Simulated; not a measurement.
# Photoemission of amorphous Al2O3, part 4 of 6

How wide do site differences make the core lines of amorphous Al2O3?

DFT, r2SCAN, plane-wave PAW, default files, scalar-relativistic.

So far. Step 4 (Dynamics at 1925 K): Beyond half the shortest lattice vector, 3.4 Å, g(r) counts periodic images.

## 5. Dynamics at 300 K

A short run with the thermostat set to 300 K, starting from rest and too brief to equilibrate, lets it settle further; the cutoff and mesh are cut down, since only a plausible structure is wanted.

input.yaml reads:

```yaml
crystal:
  lattice:
    - [6.8943445962, 0.0, 0.0]
    - [0.0, 6.8943445962, 0.0]
    - [0.0, 0.0, 6.8943445962]
  atoms:
    - { symbol: Al, position: [0.8760910036, 0.7866980869, 0.3819302903] }
    - { symbol: Al, position: [0.3005769151, 0.284787707, 0.1655110039] }
    - { symbol: Al, position: [1.1300291486, 0.7985944275, 0.0934732201] }
    - { symbol: Al, position: [0.6194769191, 1.2100448508, 0.7854019153] }
    - { symbol: Al, position: [0.9380786135, 0.2461640847, 0.4324423915] }
    - { symbol: Al, position: [0.3821003107, 0.5578691989, 0.8456417999] }
    - { symbol: Al, position: [0.7230946015, 0.5813295717, 0.1221344379] }
    - { symbol: Al, position: [0.9454834509, 0.5088633082, 0.7531882789] }
    - { symbol: Al, position: [0.3749174065, 0.6174285899, 0.4087422707] }
    - { symbol: Al, position: [0.9725334136, 0.154640699, -0.1180980873] }
    - { symbol: Al, position: [0.6424583316, 0.8290391997, 0.7769195736] }
    - { symbol: Al, position: [0.5399255554, -0.008618678, 0.368775691] }
    - { symbol: O, position: [0.8118548755, 0.0248523848, 0.3882990601] }
    - { symbol: O, position: [0.0736290997, 0.2510070194, 0.6897748422] }
    - { symbol: O, position: [0.1719628838, 0.7652537149, 0.3442886766] }
    - { symbol: O, position: [0.1164929414, 0.3341922038, 0.3172533257] }
    - { symbol: O, position: [0.8880280622, 0.7647837992, 0.1305615574] }
    - { symbol: O, position: [0.4338743073, 0.6889529013, 0.642696846] }
    - { symbol: O, position: [0.5675512759, 0.6666506114, -0.0276105469] }
    - { symbol: O, position: [0.8800916139, 0.7245905994, 0.6286098575] }
    - { symbol: O, position: [0.5778028159, 0.7362783588, 0.3228101227] }
    - { symbol: O, position: [0.7380026112, 0.3924675148, 0.6832853241] }
    - { symbol: O, position: [0.163226895, 0.6224221899, -0.0901688519] }
    - { symbol: O, position: [0.7646529805, 0.4187735673, 0.3139919874] }
    - { symbol: O, position: [0.7552448836, 1.0231675373, 0.9031589581] }
    - { symbol: O, position: [1.1360846966, 1.0490434193, 0.0651060243] }
    - { symbol: O, position: [0.4493595193, 0.394412923, 0.3410390221] }
    - { symbol: O, position: [0.470785783, 1.0524653172, 0.6347261623] }
    - { symbol: O, position: [0.4264904383, 0.3250447168, -0.0659216241] }
    - { symbol: O, position: [0.87550682, 0.4092220835, -0.0176664241] }
kpoints:
  mp_grid: { grid: [1, 1, 1] }
scf:
  occupations: { method: fermi_dirac, width: 0.1 }
  n_extra_bands: 21
hamiltonian:
  xc: r2scan
  pseudopotentials: { kind: paw }
output:
  forces: true
basis:
  ecutwfc: 320
md:
  timestep: 1.5
  n_steps: 80
  ensemble: nvt_langevin
  temperature: 300
  seed: 0
```

On the command line:

```console
dft run input.yaml --threads 3 --pin off --max-ram 8192MiB --backend cpu --events-out ev --progress --plain --runs-dir out
```

Numbers of over 12 decimals in the logs are rounded to 6 here.

What it wrote:

```text
[...]
Crystal: 30 atoms, lattice volume = 327.702 Å³
Basis set: ecut = 320 eV, 4337 PW (Γ), exchange–correlation on 180×180×180 points (64 copies of the dense FFT grid, shifted against one another)
Bands: 93, of which v1, the nominal top of the filled ones, is band 72 counted from 1 (71 counted from 0)
Symmetry: 1 space group operations
k-points: 1
[...]
SCF iter   1: F=—  HF=-16745.419481 eV  |F-HF|=—  |Δ(HF+E_count)|=         —  Δρ=1.93e-2  dr2=8.79e-1  dr2_τ=1.96e0  ethr=1.77e-3  ⟨swp⟩=6.0  Hψ=405  notcnv=0  defer=5
[...]
SCF iter  19: F=-16746.542027 eV  HF=-16746.542027 eV  |F-HF|=1.28e-8  |Δ(HF+E_count)|=   3.54e-9  Δρ=2.56e-6  dr2=1.99e-8  dr2_τ=1.22e-9  ethr=2.08e-11  ⟨swp⟩=4.0  Hψ=284  notcnv=0
SCF 1 converged in 19 iterations: F = -16746.542027 eV  dr2 = 1.99e-8
[...]
md step     0: t =     0.00 fs  T =     0.0 K  F+E_penalty+E_count = -16746.54202688 eV  E_kin = 0.000000 eV  (19 SCF iters)
[...]
SCF iter  13: F=-16746.685680 eV  HF=-16746.685680 eV  |F-HF|=3.69e-9  |Δ(HF+E_count)|=   1.51e-9  Δρ=1.77e-6  dr2=1.05e-8  dr2_τ=5.71e-10  ethr=2.08e-11  ⟨swp⟩=4.0  Hψ=257  notcnv=0
SCF 2 converged in 13 iterations: F = -16746.685680 eV  dr2 = 1.05e-8
md step     1: t =     1.50 fs  T =    48.8 K  F+E_penalty+E_count = -16746.68567959 eV  E_kin = 0.189130 eV  (13 SCF iters)
[...]
SCF iter  15: F=-16747.068504 eV  HF=-16747.068504 eV  |F-HF|=3.35e-10  |Δ(HF+E_count)|=  7.28e-11  Δρ=1.91e-6  dr2=1.26e-8  dr2_τ=6.25e-10  ethr=2.08e-11  ⟨swp⟩=4.0  Hψ=284  notcnv=0
SCF 3 converged in 15 iterations: F = -16747.068504 eV  dr2 = 1.26e-8
[...]
md step     2: t =     3.00 fs  T =   152.4 K  F+E_penalty+E_count = -16747.06850427 eV  E_kin = 0.591127 eV  (15 SCF iters)
[... from here on, the SCF cycles and remarks between the steps are left out ...]
md step     3: t =     4.50 fs  T =   276.9 K  F+E_penalty+E_count = -16747.59315463 eV  E_kin = 1.073693 eV  (15 SCF iters)
md step     4: t =     6.00 fs  T =   427.9 K  F+E_penalty+E_count = -16748.18015816 eV  E_kin = 1.659397 eV  (17 SCF iters)
md step     5: t =     7.50 fs  T =   591.2 K  F+E_penalty+E_count = -16748.76273400 eV  E_kin = 2.292529 eV  (12 SCF iters)
md step     6: t =     9.00 fs  T =   733.5 K  F+E_penalty+E_count = -16749.28257964 eV  E_kin = 2.844491 eV  (9 SCF iters)
md step     7: t =    10.50 fs  T =   849.8 K  F+E_penalty+E_count = -16749.70548238 eV  E_kin = 3.295304 eV  (11 SCF iters)
md step     8: t =    12.00 fs  T =   873.1 K  F+E_penalty+E_count = -16750.01195669 eV  E_kin = 3.385596 eV  (11 SCF iters)
md step     9: t =    13.50 fs  T =   893.0 K  F+E_penalty+E_count = -16750.20997349 eV  E_kin = 3.462959 eV  (9 SCF iters)
md step    10: t =    15.00 fs  T =   956.8 K  F+E_penalty+E_count = -16750.32432575 eV  E_kin = 3.710395 eV  (17 SCF iters)
md step    11: t =    16.50 fs  T =   976.6 K  F+E_penalty+E_count = -16750.37340021 eV  E_kin = 3.786907 eV  (11 SCF iters)
md step    12: t =    18.00 fs  T =   932.0 K  F+E_penalty+E_count = -16750.36433892 eV  E_kin = 3.613956 eV  (10 SCF iters)
md step    13: t =    19.50 fs  T =   895.0 K  F+E_penalty+E_count = -16750.31163717 eV  E_kin = 3.470763 eV  (10 SCF iters)
md step    14: t =    21.00 fs  T =   859.2 K  F+E_penalty+E_count = -16750.24205939 eV  E_kin = 3.331758 eV  (11 SCF iters)
md step    15: t =    22.50 fs  T =   849.6 K  F+E_penalty+E_count = -16750.16642710 eV  E_kin = 3.294528 eV  (11 SCF iters)
md step    16: t =    24.00 fs  T =   835.0 K  F+E_penalty+E_count = -16750.08978931 eV  E_kin = 3.237854 eV  (10 SCF iters)
md step    17: t =    25.50 fs  T =   813.1 K  F+E_penalty+E_count = -16750.01039173 eV  E_kin = 3.152901 eV  (8 SCF iters)
md step    18: t =    27.00 fs  T =   805.2 K  F+E_penalty+E_count = -16749.92841877 eV  E_kin = 3.122290 eV  (9 SCF iters)
md step    19: t =    28.50 fs  T =   777.8 K  F+E_penalty+E_count = -16749.86074056 eV  E_kin = 3.016266 eV  (9 SCF iters)
md step    20: t =    30.00 fs  T =   747.1 K  F+E_penalty+E_count = -16749.82999024 eV  E_kin = 2.897035 eV  (14 SCF iters)
md step    21: t =    31.50 fs  T =   738.2 K  F+E_penalty+E_count = -16749.85851487 eV  E_kin = 2.862544 eV  (11 SCF iters)
md step    22: t =    33.00 fs  T =   779.0 K  F+E_penalty+E_count = -16749.95232761 eV  E_kin = 3.020654 eV  (10 SCF iters)
md step    23: t =    34.50 fs  T =   771.5 K  F+E_penalty+E_count = -16750.08647599 eV  E_kin = 2.991565 eV  (10 SCF iters)
md step    24: t =    36.00 fs  T =   755.8 K  F+E_penalty+E_count = -16750.23615063 eV  E_kin = 2.930853 eV  (10 SCF iters)
md step    25: t =    37.50 fs  T =   782.0 K  F+E_penalty+E_count = -16750.39405723 eV  E_kin = 3.032578 eV  (10 SCF iters)
md step    26: t =    39.00 fs  T =   815.3 K  F+E_penalty+E_count = -16750.54290977 eV  E_kin = 3.161761 eV  (11 SCF iters)
md step    27: t =    40.50 fs  T =   825.8 K  F+E_penalty+E_count = -16750.66264283 eV  E_kin = 3.202442 eV  (11 SCF iters)
md step    28: t =    42.00 fs  T =   829.6 K  F+E_penalty+E_count = -16750.74991550 eV  E_kin = 3.217003 eV  (8 SCF iters)
md step    29: t =    43.50 fs  T =   852.7 K  F+E_penalty+E_count = -16750.81719206 eV  E_kin = 3.306744 eV  (9 SCF iters)
md step    30: t =    45.00 fs  T =   841.0 K  F+E_penalty+E_count = -16750.88206581 eV  E_kin = 3.261221 eV  (15 SCF iters)
md step    31: t =    46.50 fs  T =   820.6 K  F+E_penalty+E_count = -16750.96531714 eV  E_kin = 3.182131 eV  (9 SCF iters)
md step    32: t =    48.00 fs  T =   830.2 K  F+E_penalty+E_count = -16751.07687275 eV  E_kin = 3.219348 eV  (10 SCF iters)
md step    33: t =    49.50 fs  T =   844.5 K  F+E_penalty+E_count = -16751.22881116 eV  E_kin = 3.274782 eV  (9 SCF iters)
md step    34: t =    51.00 fs  T =   859.8 K  F+E_penalty+E_count = -16751.40163036 eV  E_kin = 3.333992 eV  (10 SCF iters)
md step    35: t =    52.50 fs  T =   874.1 K  F+E_penalty+E_count = -16751.55949635 eV  E_kin = 3.389510 eV  (9 SCF iters)
md step    36: t =    54.00 fs  T =   863.5 K  F+E_penalty+E_count = -16751.68472444 eV  E_kin = 3.348375 eV  (8 SCF iters)
md step    37: t =    55.50 fs  T =   841.2 K  F+E_penalty+E_count = -16751.77138089 eV  E_kin = 3.262128 eV  (8 SCF iters)
md step    38: t =    57.00 fs  T =   828.5 K  F+E_penalty+E_count = -16751.85220887 eV  E_kin = 3.212690 eV  (8 SCF iters)
md step    39: t =    58.50 fs  T =   836.0 K  F+E_penalty+E_count = -16751.94573657 eV  E_kin = 3.241932 eV  (6 SCF iters)
[...]
md step    44: t =    66.00 fs  T =   826.5 K  F+E_penalty+E_count = -16752.20286013 eV  E_kin = 3.205106 eV  (6 SCF iters)
md step    45: t =    67.50 fs  T =   796.0 K  F+E_penalty+E_count = -16752.23264331 eV  E_kin = 3.086753 eV  (6 SCF iters)
md step    46: t =    69.00 fs  T =   799.0 K  F+E_penalty+E_count = -16752.26134701 eV  E_kin = 3.098510 eV  (6 SCF iters)
md step    47: t =    70.50 fs  T =   810.8 K  F+E_penalty+E_count = -16752.27892108 eV  E_kin = 3.143984 eV  (6 SCF iters)
md step    48: t =    72.00 fs  T =   796.2 K  F+E_penalty+E_count = -16752.28503205 eV  E_kin = 3.087522 eV  (6 SCF iters)
md step    49: t =    73.50 fs  T =   801.8 K  F+E_penalty+E_count = -16752.28350206 eV  E_kin = 3.109109 eV  (6 SCF iters)
md step    50: t =    75.00 fs  T =   791.9 K  F+E_penalty+E_count = -16752.26091378 eV  E_kin = 3.070693 eV  (9 SCF iters)
md step    51: t =    76.50 fs  T =   807.1 K  F+E_penalty+E_count = -16752.21166535 eV  E_kin = 3.129613 eV  (6 SCF iters)
md step    52: t =    78.00 fs  T =   761.3 K  F+E_penalty+E_count = -16752.13999051 eV  E_kin = 2.952322 eV  (6 SCF iters)
md step    53: t =    79.50 fs  T =   722.2 K  F+E_penalty+E_count = -16752.07075788 eV  E_kin = 2.800576 eV  (6 SCF iters)
md step    54: t =    81.00 fs  T =   696.1 K  F+E_penalty+E_count = -16752.03290093 eV  E_kin = 2.699426 eV  (6 SCF iters)
SCF iter   1: F=—  HF=-16752.038485 eV  |F-HF|=—  |Δ(HF+E_count)|=         —  Δρ=2.49e-4  dr2=1.92e-4  dr2_τ=1.20e-3  ethr=1.30e-6  ⟨swp⟩=4.0  Hψ=273  notcnv=0  defer=16
[...]
SCF iter   6: F=-16752.038459 eV  HF=-16752.038459 eV  |F-HF|=3.95e-9  |Δ(HF+E_count)|=   4.52e-9  Δρ=1.88e-6  dr2=8.67e-9  dr2_τ=1.20e-9  ethr=2.08e-11  ⟨swp⟩=4.0  Hψ=296  notcnv=0
SCF 56 converged in 6 iterations: F = -16752.038459 eV  dr2 = 8.67e-9
[...]
md step    55: t =    82.50 fs  T =   683.4 K  F+E_penalty+E_count = -16752.03845881 eV  E_kin = 2.650243 eV  (6 SCF iters)
SCF iter   1: F=—  HF=-16752.096491 eV  |F-HF|=—  |Δ(HF+E_count)|=         —  Δρ=2.70e-4  dr2=2.28e-4  dr2_τ=1.45e-3  ethr=1.34e-6  ⟨swp⟩=3.0  Hψ=245  notcnv=0  defer=16
[...]
SCF iter   6: F=-16752.096442 eV  HF=-16752.096442 eV  |F-HF|=9.81e-9  |Δ(HF+E_count)|=   3.22e-9  Δρ=2.48e-6  dr2=1.57e-8  dr2_τ=2.26e-9  ethr=2.08e-11  ⟨swp⟩=4.0  Hψ=296  notcnv=0
SCF 57 converged in 6 iter
```

Run time: 5.4 min. Hardware: 3 threads of Intel Xeon at 2.80GHz (Skylake/Cascade Lake), shared host; peak memory 0.73 GiB; 15 min of CPU time.

Rows from the run:

```csv
time (fs),T (K),potential (meV/atom)
0.0,0,0.0
7.5,591,-74.0
16.5,977,-127.7
24.0,835,-118.3
31.5,738,-110.5
40.5,826,-137.4
48.0,830,-151.2
55.5,841,-174.3
64.5,813,-187.5
72.0,796,-191.4
79.5,722,-184.3
88.5,746,-198.1
96.0,822,-217.9
103.5,675,-204.5
112.5,549,-196.4
120.0,570,-203.0
```

Mean square displacement at the end: Al 0.12 Å², O 0.25 Å².

Positions (Å) and forces (eV/Å) at 120.0 fs:

```xyz
30
Lattice="6.894 0.000 0.000 0.000 6.894 0.000 0.000 0.000 6.894" Properties=species:S:1:pos:R:3:forces:R:3 pbc="T T T"
Al    6.414    5.403    2.884   -1.221    0.595   -1.548
Al    2.154    1.660    0.803   -0.078   -1.138    0.830
Al    7.730    5.516    0.485    1.147    0.651    0.254
Al    4.124    8.303    5.298   -0.396    2.105    0.530
Al    6.594    2.005    3.069   -1.804   -0.336   -1.047
Al    2.448    3.827    5.549    0.418   -1.869    2.766
Al    5.216    4.190    0.873    0.937   -0.632    0.606
Al    6.311    3.521    5.116   -0.897   -0.428    1.135
Al    2.881    4.302    2.535    0.564    0.467    0.723
Al    6.746    1.199   -0.699   -1.277   -0.095    0.226
Al    4.318    5.698    5.354    0.741    0.755   -1.842
Al    4.026    0.479    2.781    0.754   -0.644   -0.840
O     5.787    0.395    3.032    0.724   -0.810   -0.153
O     0.481    2.162    4.672    0.914   -0.150    0.363
O     1.315    4.959    2.180   -0.215    0.567   -0.183
O     0.838    1.872    1.780   -0.602   -0.350   -0.480
O     6.175    5.726    1.047   -1.195   -1.347   -0.169
O     3.190    4.412    4.206   -0.300    0.179    0.366
O     3.891    4.530   -0.253   -1.408    0.810   -1.090
O     5.919    5.145    4.611   -0.082    0.281   -0.111
O     3.931    5.645    2.172    0.089    0.169   -0.839
O     5.029    2.504    4.231   -1.207   -1.278    1.762
O     0.933    4.246   -0.672    0.454    0.350   -0.785
O     5.918    3.616    2.409    0.243    1.299   -0.434
O     5.092    7.153    6.215    0.622    0.888   -1.007
O     8.165    7.053   -0.324   -0.119    0.494    1.730
O     3.396    2.093    2.009    0.188   -0.738   -0.259
O     3.326    7.040    4.365    0.859   -0.164    0.719
O     2.701    2.203   -0.699    1.970    0.472   -1.714
O     5.804    2.782   -0.230    0.177   -0.103    0.489
```

From the last frames. Pair distribution g(r) against r; read off at these points:

```csv
r (Å),O–O,O–Al,Al–Al
0.03,0,0,0
0.21,0,0,0
0.33,0,0,0
0.51,0,0,0
0.69,0,0,0
0.87,0,0,0
1.00,0,0,0
1.18,0,0,0
1.36,0,0,0
1.54,0,0,0
1.66,0,3.27,0
1.84,0,5.91,0
2.02,0,1.59,0
2.14,0,0.0545,0
2.32,0.247,0.232,0
2.50,1.86,0,0
2.62,3.68,0.109,2.07
2.68,2.87,0.486,1.87
2.81,2.25,0.223,1.05
2.99,1.72,0.645,1.85
3.17,1.36,0.499,0.823
3.29,0.895,0.995,1.25
3.35,1.52,1.25,1.27
3.47,0.887,1.14,0.998
3.65,0.801,1.05,0
3.83,0.523,1.30,0.614
3.95,0.855,1.19,0.769
4.13,0.527,1.66,0.527
4.31,0.896,1.34,0.847
4.49,0.281,0.855,1.26
4.61,0.799,0.975,0.951
4.68,1.27,0.893,1.06
4.80,0.928,0.718,0.750
```

Beyond half the shortest lattice vector, 3.4 Å, g(r) counts periodic images.

Numbers from this step:

| Property | Result |
| --- | --- |
| free energy | -16752.6324 eV |
| Fermi energy | 6.791 eV |
| gap by band count | 2.205 eV |

## 6. Relaxation

The quenched cell is relaxed to a local minimum.

input.yaml reads:

```yaml
crystal:
  lattice:
    - [6.8943445962, 0.0, 0.0]
    - [0.0, 6.8943445962, 0.0]
    - [0.0, 0.0, 6.8943445962]
  atoms:
    - { symbol: Al, position: [0.9303654272, 0.7837297198, 0.4183271469] }
    - { symbol: Al, position: [0.3124399553, 0.2408333075, 0.116429836] }
    - { symbol: Al, position: [1.1212792235, 0.8000755878, 0.0703218622] }
    - { symbol: Al, position: [0.5981912642, 1.2043501108, 0.76852445] }
    - { symbol: Al, position: [0.9563737246, 0.2907861302, 0.4452100506] }
    - { symbol: Al, position: [0.3550360362, 0.5550846223, 0.8049074614] }
    - { symbol: Al, position: [0.7565588428, 0.607703811, 0.1266358064] }
    - { symbol: Al, position: [0.9153289076, 0.5106803701, 0.7420491308] }
    - { symbol: Al, position: [0.4178927548, 0.6239719388, 0.3677260967] }
    - { symbol: Al, position: [0.9785242235, 0.1738449133, -0.1013530682] }
    - { symbol: Al, position: [0.6263325115, 0.826505198, 0.7765815246] }
    - { symbol: Al, position: [0.5839373069, 0.0694753619, 0.4033464821] }
    - { symbol: O, position: [0.8393593978, 0.0572828408, 0.4397657645] }
    - { symbol: O, position: [0.0696972019, 0.3136366756, 0.6777222433] }
    - { symbol: O, position: [0.1906901401, 0.7193337818, 0.3162557923] }
    - { symbol: O, position: [0.1214894999, 0.2714728537, 0.2581210631] }
    - { symbol: O, position: [0.8956663635, 0.830597487, 0.151912382] }
    - { symbol: O, position: [0.4627599042, 0.6398863907, 0.6101098519] }
    - { symbol: O, position: [0.5644181291, 0.6570247177, -0.0366524526] }
    - { symbol: O, position: [0.8585633971, 0.7462302979, 0.6687654634] }
    - { symbol: O, position: [0.5701224842, 0.8187440941, 0.3151130824] }
    - { symbol: O, position: [0.7294412524, 0.3631520784, 0.6136434936] }
    - { symbol: O, position: [0.135350172, 0.6158169416, -0.0974539756] }
    - { symbol: O, position: [0.8584373323, 0.5245253194, 0.3493937838] }
    - { symbol: O, position: [0.7385327387, 1.0375362055, 0.9015134266] }
    - { symbol: O, position: [1.1842535255, 1.0230467638, -0.0470035747] }
    - { symbol: O, position: [0.4926339809, 0.3036524754, 0.2914424675] }
    - { symbol: O, position: [0.4824684103, 1.0211708773, 0.6331865423] }
    - { symbol: O, position: [0.3918313538, 0.3195900013, -0.1014257511] }
    - { symbol: O, position: [0.8417894403, 0.4035129732, -0.0333555168] }
kpoints:
  mp_grid: { grid: [2, 2, 2] }
scf:
  occupations: { method: fermi_dirac, width: 0.03 }
  n_extra_bands: 23
hamiltonian:
  xc: r2scan
  pseudopotentials: { kind: paw }
output:
  forces: true
relax:
  f_tol: 0.05
  max_steps: 60
```

What it wrote:

```text
[...]
Crystal: 30 atoms, lattice volume = 327.702 Å³
Basis set: ecut = 500 eV, 8385 PW (Γ), exchange–correlation on 216×216×216 points (64 copies of the dense FFT grid, shifted against one another)
Bands: 95, of which v1, the nominal top of the filled ones, is band 72 counted from 1 (71 counted from 0)
Symmetry: 1 space group operations
[...]
k-points: 8
[...]
- { symbol: O, position: [0.917928, 0.803951, 0.139038] }
    - { symbol: O, position: [0.465489, 0.596948, 0.655095] }
    - { symbol: O, position: [0.586124, 0.713567, -0.028274] }
    - { symbol: O, position: [0.868711, 0.737509, 0.665025] }
[...]
- { symbol: O, position: [0.411438, 0.025140, 0.190437] }
    - { symbol: O, position: [0.466972, 0.963637, 0.606868] }
    - { symbol: O, position: [0.386377, 0.305565, -0.125407] }
    - { symbol: O, position: [0.835782, 0.438179, -0.022163] }
[key lines of the parts left out:]
SCF converged after 2 iterations
Free energy (F): -16763.658443 eV
Fermi energy:    6.941766 eV
```

Wall time 3.8 min (3 threads); peak memory 1.6 GiB; 11 min of CPU time.

Relaxation path (22 of 25):

```csv
step,energy less that of the first step (eV),largest force component (eV/Å)
1,0.0000,2.6811
2,-1.5535,2.1160
3,-2.6014,0.9647
4,-3.0365,0.6843
6,-3.4958,0.2986
7,-3.6198,0.2490
8,-3.7260,0.6082
9,-3.9649,0.9724
10,-4.2692,1.0460
11,-4.9356,0.7901
12,-5.3610,0.6835
14,-5.7214,0.3247
15,-5.8348,0.2864
16,-5.9011,0.6996
17,-6.1123,0.4917
18,-6.2679,0.2904
19,-6.4111,0.2822
20,-6.5510,0.2155
22,-6.7325,0.2262
23,-6.7912,0.3149
24,-6.8365,0.0434
25,-6.8365,0.0437
```

The atoms that moved most (Å):

```csv
atom,dx,dy,dz,length
O16,1.803,1.335,-0.381,2.276
O27,-0.560,-1.920,-0.696,2.118
O22,-0.879,-0.615,-0.924,1.416
O26,-0.595,0.677,0.677,1.127
Al8,0.479,0.421,0.485,0.801
Al6,0.325,0.030,0.663,0.739
Al3,0.299,0.478,0.380,0.680
Al5,-0.649,-0.003,0.175,0.672
```

Final coordinates:

```cif
data_structure
_symmetry_space_group_name_H-M 'P 1'
_symmetry_Int_Tables_number 1
_cell_length_a 6.8943
_cell_length_b 6.8943
_cell_length_c 6.8943
_cell_angle_alpha 90.000
_cell_angle_beta 90.000
_cell_angle_gamma 90.000
_cell_volume 327.70
loop_
_atom_site_label
_atom_site_type_symbol
_atom_site_fract_x
_atom_site_fract_y
_atom_site_fract_z
_atom_site_occupancy
Al1 Al 0.93269 0.77312 0.41036 1
Al2 Al 0.31810 0.24017 0.11081 1
Al3 Al 0.16462 0.86947 0.12547 1
Al4 Al 0.52601 0.18845 0.70565 1
Al5 Al 0.86226 0.29041 0.47056 1
Al6 Al 0.40218 0.55949 0.90104 1
Al7 Al 0.74924 0.61512 0.14960 1
Al8 Al 0.98480 0.57170 0.81239 1
Al9 Al 0.40332 0.62283 0.41087 1
Al10 Al 0.91489 0.20623 0.90127 1
Al11 Al 0.63279 0.81608 0.74294 1
Al12 Al 0.58930 0.00724 0.37427 1
O13 O 0.85710 0.03813 0.41424 1
O14 O 0.00399 0.33534 0.68611 1
O15 O 0.19399 0.76843 0.37135 1
O16 O 0.38308 0.46506 0.20281 1
O17 O 0.91793 0.80395 0.13904 1
O18 O 0.46549 0.59695 0.65510 1
O19 O 0.58612 0.71357 0.97173 1
O20 O 0.86871 0.73751 0.66502 1
O21 O 0.62298 0.74584 0.34653 1
O22 O 0.60190 0.27391 0.47960 1
O23 O 0.18594 0.68794 0.92341 1
O24 O 0.89622 0.50195 0.34368 1
O25 O 0.71762 0.07062 0.83496 1
O26 O 0.09792 0.12122 0.05119 1
O27 O 0.41144 0.02514 0.19044 1
O28 O 0.46697 0.96364 0.60687 1
O29 O 0.38638 0.30556 0.87459 1
O30 O 0.83578 0.43818 0.97784 1
```

Numbers from this step:

```yaml
free_energy: -16763.6584 eV
fermi_energy: 6.942 eV
gap_by_band_count: 3.844 eV
```

The relaxation ends 228 meV an atom lower, with a largest force component of 0.044 eV/Å.

(Part 4 of 6 ends here.)

[Logs are printed without paths, hosts, clocks, repeated set-up lines and the standing remarks that a program may print on its own settings, such as how far it seeks lower states.]

[Hosts, paths, dates, database ids (printed as entryN), source tags and the programs' standing remarks are cut or masked in the printed files.]

[Maps of the electrostatic potential energy from the program leave out the sawtooth potential of an applied field or a dipole correction, so their vacuum need not be flat; work functions include it.]
